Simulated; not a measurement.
# One crystal, many levels of theory: PtSe2/PtSe2 (1T bilayer), part 2 of 2

Wanted: a ladder of band gaps for PtSe2/PtSe2 (1T bilayer), from density functionals to G0W0.

Density functionals, hybrids and G0W0, plane waves, PAW. Known limits of the many-body steps: finite bands, screening cutoff and k mesh; no spin-orbit coupling in G0W0; no spin polarisation.

So far. Step 4 (HSE06 on the 6×6×1 mesh): Over mesh and listed points the gap is 1.189 eV, from k = (0.067, 0.067, 0.000) to k = (0.250, 0.000, 0.000). The least direct gap found is 1.678 eV, at k = (0.200, 0.000, 0.000). On the 6×6×1 mesh alone the same run gives 1.542 eV, so that mesh misses an edge of HSE06: 1.542 − 1.189 = +0.353 eV. HSE06 against PBE: 1.189 − 0.658 = +0.531 eV, with the same mesh, files and cutoff, and both edges at the same k points.

In doubt: masses and optical values from hybrid runs of this build are listed as unsure (step 6), which bears on the screening that GW takes from such a start.

## 6. G0W0@HSE06, 6×6×1 mesh, 356 empty bands, screening to 48 eV, PAW set soft_1 files

This step: G0W0 on HSE06, plane waves, PAW; PAW set soft_1.

input.yaml reads:

```yaml
crystal:
  lattice:
    - [3.7096870707, 0.0, 0.0]
    - [-1.8548435354, 3.2126832433, 0.0]
    - [0.0, 0.0, 39.6]
  atoms:
    - { symbol: Pt, position: [0.0, 0.0, 0.4298689117] }
    - { symbol: Se, position: [0.3333333333, 0.6666666667, 0.4631409329] }
    - { symbol: Se, position: [0.6666666667, 0.3333333333, 0.3963767553] }
    - { symbol: Pt, position: [0.3333333333, 0.6666666667, 0.5701310883] }
    - { symbol: Se, position: [0.6666666667, 0.3333333333, 0.6036232447] }
    - { symbol: Se, position: [0.0, 0.0, 0.5368590671] }
  periodic: [true, true, false]
kpoints:
  mp_grid: { grid: [6, 6, 1] }
hamiltonian:
  xc: hse06
  pseudopotentials: { kind: paw, paw: { folder: soft_1 } }
scf:
  occupations: { method: fixed }
gw:
  n_empty_bands: 356
  ecut_chi: 48
  qp_bands: [v2, c2]
  qp_kpoints: band_edges
  screening: { model: contour_deformation }
```

The run is started by

```console
> dft run input.yaml --threads 3 --pin off --max-ram 92160MiB --backend cuda --events-out ev --progress --plain --runs-dir out --devices 1 --max-vram 13GiB
```

Numbers of over 12 decimals in the logs are rounded to 6 here.

Log:

```text
GPUs: using 1 of 1 available (devices: 1).
[...]
GPU FFT provider: cuFFT
GPU libraries: cuBLAS 13.8.2, cuFFT 12.4.0, cuSOLVER 12.3.4
Crystal: 6 atoms, lattice volume = 471.955 Å³
Basis set: ecut = 420 eV, 9289 PW (Γ)
Bands: 60, of which v1, the nominal top of the filled ones, is band 50 counted from 1 (49 counted from 0)
Symmetry: 12 space group operations
[...]
k-points: 7 of 36
[...]
1    51     -4.0048   -15.8245    -2.4063   -18.8825  0.7657    -3.3426    -3.3532  root
     1    52     -3.6935   -15.8940    -2.4986   -19.0620  0.7603    -3.0114    -3.0242  root
[...]
6    49     -7.5298   -23.6301     3.0643   -21.0566  0.7353    -7.0459    -7.0390  root
     6    50     -7.5298   -23.6301     3.0643   -21.0566  0.7353    -7.0459    -7.0390  root
     6    51     -4.1646   -15.0695    -2.6451   -18.3063  0.7628    -3.5643    -3.5730  root
     6    52     -3.7548   -15.6829    -2.7635   -19.0933  0.7549    -3.0957    -3.1080  root
[key lines of the parts left out:]
Free energy (F): -46938.373309 eV
Fermi energy:    -5.707052 eV
```

It took 93 s on 1 × NVIDIA H100 80GB HBM3 (shared by 6 runs) with 3 threads of AMD EPYC 7R13 (Zen 3), shared host; peak memory 2.8 GiB; 2 min of CPU time.

This step gave:

```yaml
bands_summed: 406
plane_waves_in_the_screening_matrix: 345
g0w0_gap_over_the_corrected_points: 1.822 eV
k_of_the_valence_top: 0, 0.1667, 0
k_of_the_conduction_bottom: 0.3333, 0.3333, 0
starting_gap_on_the_mesh: 1.542 eV
z_at_the_valence_top: 0.7600
z_at_the_conduction_bottom: 0.7628
least_direct_g0w0_gap_over_the_corrected_points: 2.042 eV
```

Over 6 of 7 irreducible mesh points the G0W0 gap is 1.822 eV, from k = (0.000, 0.167, 0.000) to k = (0.333, 0.333, 0.000). The HSE06 gap of this run on the mesh is 1.542 eV. The two states that bound the G0W0 gap lie that far apart at the start, so the correction of the gap is 1.822 − 1.542 = +0.280 eV. G0W0@HSE06 against G0W0@PBE with 816 bands: 1.822 − 1.517 = +0.305 eV. The runs also differ in empty bands (766 and 356) and screening cutoff (eV) (80.0 and 48), so how much of this comes from the start alone is not known.

## 7. All levels together

Each gap is the least one over the points named; times are wall times on shared hosts, not benchmarks. A G0W0 time includes the run's own self-consistent start. Runs with listed points see these and the mesh alone, so an edge that moves elsewhere is missed. Rows marked * are further runs, not shown as steps, whose inputs differ from the G0W0 step on the same start in the columns given; solver thresholds can differ too.

```csv
level,mesh,"files, cutoff","bands summed, screening",points,gap (eV),valence top,conduction bottom,least direct gap (eV),time
PBE,6×6×1,"soft_1 PAW, 420 eV",-,mesh and path,0.658,"(0.067, 0.067, 0.000)","(0.250, 0.000, 0.000)",1.103,6 s
PBE+SOC,6×6×1,"soft_1 PAW, 420 eV",-,mesh and listed points,0.641,"(0.067, 0.067, 0.000)","(0.250, 0.000, 0.000)",1.034,9.6 s
HSE06,6×6×1,"soft_1 PAW, 420 eV",-,mesh and listed points,1.189,"(0.067, 0.067, 0.000)","(0.250, 0.000, 0.000)",1.678,51 s
G0W0@PBE*,6×6×1,"soft_1 PAW, 420 eV","362, 44 eV",6 of 7 irreducible mesh points,1.439,"(0.000, 0.167, 0.000)","(0.333, 0.333, 0.000)",1.650,30 s
G0W0@PBE,6×6×1,"soft_1 PAW, 420 eV","816, 80 eV",6 of 7 irreducible mesh points,1.517,"(0.000, 0.167, 0.000)","(0.333, 0.333, 0.000)",1.719,53 s
G0W0@HSE06,6×6×1,"soft_1 PAW, 420 eV","406, 48 eV",6 of 7 irreducible mesh points,1.822,"(0.000, 0.167, 0.000)","(0.333, 0.333, 0.000)",2.042,93 s
```

## 8. Summary of results

| Property | Result |
| --- | --- |
| PBE, over mesh and path | 0.658 eV |
| PBE+SOC, over mesh and listed points | 0.641 eV |
| HSE06, over mesh and listed points | 1.189 eV |
| G0W0@PBE (816 bands, 6×6×1), over 6 of 7 irreducible mesh points | 1.517 eV |
| G0W0@HSE06, over 6 of 7 irreducible mesh points | 1.822 eV |
| known limits | finite bands, screening cutoff and k mesh; no spin-orbit coupling in G0W0; no spin polarisation |

**Reading.** The rows run from 0.641 eV (PBE+SOC) to 1.822 eV (G0W0@HSE06). They differ in bands and screening cutoff of G0W0 and the points over which the gap was sought as well as in level, so only pairs that share these are like for like. PBE+SOC against PBE: 0.641 − 0.658 = −0.017 eV, with the same mesh, set of files (read in its fully relativistic form for the spin-orbit run) and cutoff, and both edges at the same k points. The spin-orbit run sees mesh and listed points alone, so its gap is an upper bound: the coupling can move an edge off these points, and the change over the zone, its sign included where it is small, is not known. HSE06 against PBE: 1.189 − 0.658 = +0.531 eV, with the same mesh, files and cutoff, and both edges at the same k points. G0W0@PBE (816 bands, 6×6×1) moves the gap of its own start on the mesh by 1.517 − 0.952 = +0.565 eV, between the same two levels. Over mesh and path, PBE puts the valence top at k = (0.067, 0.067, 0.000) and conduction bottom at k = (0.250, 0.000, 0.000), where no G0W0 correction was computed. The G0W0 gap over the whole zone is therefore not known from this run; at its settings it can only be equal to or under the 1.517 eV found, and no correction is carried over from another point. For the start itself the gap is 0.658 eV over mesh and path and 0.952 eV on the mesh of the G0W0 run. G0W0@HSE06 moves the gap of its own start on the mesh by 1.822 − 1.542 = +0.280 eV, between the same two levels. Over mesh and listed points, HSE06 puts the valence top at k = (0.067, 0.067, 0.000) and conduction bottom at k = (0.250, 0.000, 0.000), where no G0W0 correction was computed. The G0W0 gap over the whole zone is therefore not known from this run; at its settings it can only be equal to or under the 1.822 eV found, and no correction is carried over from another point. For the start itself the gap is 1.189 eV over mesh and listed points and 1.542 eV on the mesh of the G0W0 run. What spin-orbit coupling does to the G0W0 levels was not computed, so no sum with the G0W0 gap is formed. For G0W0@PBE: from 362 bands and 44 eV to 816 bands and 80 eV the gap moves by 1.517 − 1.439 = +0.078 eV; bands and screening cutoff rise together, so their parts are not told apart. Two runs can't test a law of convergence, so the limit is not known. The other G0W0 rows are shown at one basis each (406 bands), so their distance from the limit is not known here. The G0W0 runs are scalar-relativistic. The runs have no spin polarisation, and the cell holds Pt; whether a magnetic state lies lower is not shown here. Where d states form a band edge, one-shot GW is known to depend on its start; the orbital character of the edges was not analysed here. No pair of G0W0 runs that differ in the mesh alone is shown (6×6×1 is a supercell whose nearest images lie 22 Å apart), so the error from the mesh is not known here. G0W0 is shown with one set of atomic data (soft_1 PAW), so the error from the files is not known here.

[Paths, hosts, dates, memory and timing lines, banners, echoed tables and standing remarks are left out of the program output.]

[Logs are printed without paths, hosts, clocks, repeated set-up lines and the standing remarks that a program may print on its own settings, such as how far it seeks lower states.]

[Runs of the session that timed out or met a known fault of the program may be left out.]

[Cells called generated may have been cut or substituted from an entry of the Crystallography Open Database or the Materials Project.]

[Hosts, paths, dates, database ids (printed as entryN), source tags and the programs' standing remarks are cut or masked in the printed files.]
